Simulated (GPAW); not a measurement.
# STM contrast on 1T-PtSTe monolayer, part 2 of 2

What would a tunnelling microscope show on 1T-PtSTe monolayer?

GPAW 26.7.0; GPAW, PAW setups; layer in a repeated cell with vacuum, relaxation of atoms and in-plane cell (the session's first sound run).

So far. Step 2 (Relaxing the atoms): The relaxation lowered the energy of the cell by 0.410 eV (energies extrapolated to zero smearing; the optimiser's log prints free energies). The largest force left on a free atom is 0.0067 eV/Å.

### 3. The slab's potential (continued)

Level of this step: GPAW, PAW setups; slab in vacuum (GPAW).

Tip height over the top atom over a1 and a2. Sample bias -0.5 V, constant current at the mean current 4.0 Å over the top atom.

Ten even steps from '0' (3.93 Å) to '9' (4.09 Å):
```
001234567765432100
012345677765432100
123466788766432100
234677888776432111
345678998765432222
356789998765321212
467889988764311113
577888887753211123
677777777642111124
566676665421111124
455665543211111123
344444332111011123
333333211111111112
222222111111111112
111112211111111221
000012112222211210
000012233443322100
000123345654332100
```
Columns: a1 from 0 to 0.944; rows upwards: a2 from 0 to 0.944.

Local density of states summed over the bias window over a1 and a2. Sample bias -0.5 V, constant height 4.0 Å over the top atom.

Values in units of 1e-6 arbitrary, 12 rows by 16 columns, each cell a mean:
```
0.9 1.0 1.0 1.1 1.1 1.2 1.2 1.3 1.3 1.2 1.1 1.1 1.0 1.0 0.9 0.9
1.0 1.0 1.1 1.1 1.2 1.3 1.3 1.3 1.3 1.2 1.2 1.1 1.0 1.0 1.0 1.0
1.0 1.1 1.2 1.3 1.3 1.4 1.4 1.4 1.3 1.3 1.2 1.1 1.0 1.0 1.0 1.0
1.1 1.2 1.2 1.3 1.4 1.4 1.4 1.4 1.3 1.2 1.1 1.1 1.0 1.0 1.0 1.0
1.2 1.2 1.3 1.4 1.4 1.4 1.4 1.4 1.3 1.2 1.1 1.0 1.0 1.0 1.0 1.1
1.2 1.3 1.3 1.3 1.4 1.3 1.3 1.3 1.2 1.1 1.0 1.0 1.0 1.0 1.0 1.1
1.2 1.2 1.2 1.3 1.3 1.2 1.2 1.1 1.1 1.0 1.0 1.0 1.0 1.0 1.0 1.1
1.1 1.1 1.2 1.2 1.1 1.1 1.1 1.0 1.0 1.0 1.0 0.9 1.0 1.0 1.0 1.1
1.0 1.0 1.0 1.0 1.0 1.0 1.0 1.0 1.0 1.0 1.0 1.0 1.0 1.0 1.0 1.0
1.0 1.0 1.0 1.0 1.0 1.0 1.0 1.0 1.0 1.0 1.0 1.0 1.0 1.0 1.0 1.0
0.9 0.9 1.0 1.0 1.0 1.0 1.0 1.0 1.1 1.1 1.0 1.0 1.0 1.0 1.0 1.0
0.9 0.9 1.0 1.0 1.0 1.0 1.1 1.1 1.2 1.1 1.1 1.1 1.0 1.0 1.0 0.9
```
Columns: a1 from 0 to 0.944; rows upwards: a2 from 0 to 0.944.

The layer is gapped, so the Fermi level lies somewhere inside the gap, set by smearing and numerics, and these work functions are no property of the material; the band edges below the vacuum level are. The potential is flat to 4.8e-5 eV/Å where it is read, so the vacuum is wide enough. At 0.5 V the search found no usable constant-current contour near the set height, so the printed corrugation is no image; it is left out.

### 4. A changed run

One more run, with changed settings.

File run.py:

```python
import json
import numpy as np
from ase import Atoms
from gpaw import GPAW, PW

slab = Atoms(
    ['Te', 'Pt', 'S'],
    positions=[
        [1.90389, 1.09921, 9.00000],
        [-0.00000, -0.00000, 10.42912],
        [0.00000, 2.19842, 11.61942]],
    cell=[[3.80779, -0.0, 0.0], [-1.90389, 3.29764, 0.0], [0.0, 0.0, 20.6194]],
    pbc=[True, True, False])

slab.calc = GPAW(mode=PW(400), xc='PBE', kpts={'size': (9, 9, 1), 'gamma': True},
                 occupations={'name': 'fermi-dirac', 'width': 0.05}, nbands='160%',
                 convergence={'density': 1e-05}, maxiter=50,
                 poissonsolver={'dipolelayer': 'xy'},
                 symmetry={'tolerance': 1e-3}, txt='slab.txt')
result = {}
energy = slab.get_potential_energy()
fermi = slab.calc.get_fermi_level()
v = slab.calc.get_electrostatic_potential().mean((0, 1)) - fermi
n = slab.calc.get_pseudo_density().mean((0, 1))
L = slab.cell[2, 2]
z = np.arange(len(v)) * L / len(v)
low, high = slab.positions[:, 2].min(), slab.positions[:, 2].max()
below, above = np.interp([low - 1.0, high + 1.0], z, v)
slopes = [np.interp(x, z, np.gradient(v, z)) for x in (low - 1.0, high + 1.0)]
eps = np.array([[slab.calc.get_eigenvalues(k, s) for k in range(len(slab.calc.get_ibz_k_points()))]
                for s in range(slab.calc.get_number_of_spins())]) - fermi
top, bottom = eps[eps < 0].max(), eps[eps > 0].min()
dipole = slab.get_dipole_moment()[2]
print(f'energy {energy:.4f} eV, Fermi level {fermi:.4f} eV, dipole {dipole:.5f} e A')
print(f'potential 1.0 A off the faces, from the Fermi level: lower {below:.4f} eV, upper {above:.4f} eV')
print(f'slope of the potential there: lower {slopes[0]:.5f}, upper {slopes[1]:.5f} eV/A')
print(f'nearest levels on the mesh: {top:.4f} and {bottom:.4f} eV')
print('magnetic moment', round(slab.get_magnetic_moment(), 3))
result.update(energy=energy, fermi=fermi, dipole=dipole, below=below, above=above, slopes=slopes, edges=[top, bottom],
              z=z.tolist(), v=v.tolist(), n=n.tolist(), positions=slab.positions.tolist(),
              forces=slab.get_forces(apply_constraint=False).tolist(), moments=slab.get_magnetic_moments().tolist())
json.dump(result, open('result.json', 'w'))
```

The run is started by

```bash
$ OMP_NUM_THREADS=1 OPENBLAS_NUM_THREADS=1 python run.py
```

The program printed:

```text
energy -14.5156 eV, Fermi level -1.8461 eV, dipole -0.10401 e A
potential 1.0 A off the faces, from the Fermi level: lower 0.6720 eV, upper 4.1154 eV
slope of the potential there: lower -9.59992, upper 5.26354 eV/A
nearest levels on the mesh: -0.4862 and 0.4175 eV
magnetic moment 0.0
```

Elapsed: 24 s, on 1 thread of Intel Xeon Platinum 8375C at 2.90GHz (Ice Lake), shared host; peak memory 0.21 GiB.

The run finished. A setting was moved off its sound value on purpose, so it serves as a test and not as the result.

The fault put into the input: the potential probed 1 A off the face (probe = 1.0).

### 5. Summary of results

| Item | Value |
| --- | --- |
| work function, upper and lower face (Fermi level placed in the gap by the smearing) | 5.801 and 4.306 eV |
| ionisation energy from the upper face (highest filled level on the mesh) | 6.29 eV |
| electron affinity from the upper face (lowest empty Kohn-Sham level on the mesh) | 5.38 eV |
| dipole along the normal | -0.104 e Å |
| corrugation at -0.5 V | 0.156 Å |

What this shows: At -0.5 V the tip height varies by 0.16 Å over the cell. Negative sample bias images filled states, positive bias empty ones. The two faces differ by 1.5 eV, the step that the slab's dipole makes (e p/(ε0 A) gives 1.5 eV), so the dipole layer is needed. The levels nearest the Fermi level on the mesh lie 0.904 eV apart, so the slab is gapped there: the smearing puts the Fermi level inside the gap, and from either face the ionisation energy is the work function plus 0.49 eV. Both are Kohn-Sham levels on the mesh, and semilocal gaps are too small, so the affinity tends to come out too large and the ionisation energy too small. The images are of Tersoff-Hamann type: an s-wave tip, no tip-sample forces, heights closer than in a microscope. With elements this heavy, spin-orbit coupling can move band edges by tenths of an eV. The relaxation of atoms and cell ran in a fully periodic cell without the dipole layer, so the atoms of this polar layer felt a small spurious field. Biases count from a Fermi level whose place in the gap is arbitrary, so only their reach past the band edges has a meaning. The layer's cell and atoms come from the relaxation; spin-orbit coupling and temperature are left out.

[Logs are printed without paths, hosts, clocks, repeated set-up lines and the standing remarks that a program may print on its own settings, such as how far it seeks lower states.]

[Hosts, paths, dates, database ids (printed as entryN), source tags and the programs' standing remarks are cut or masked in the printed files.]
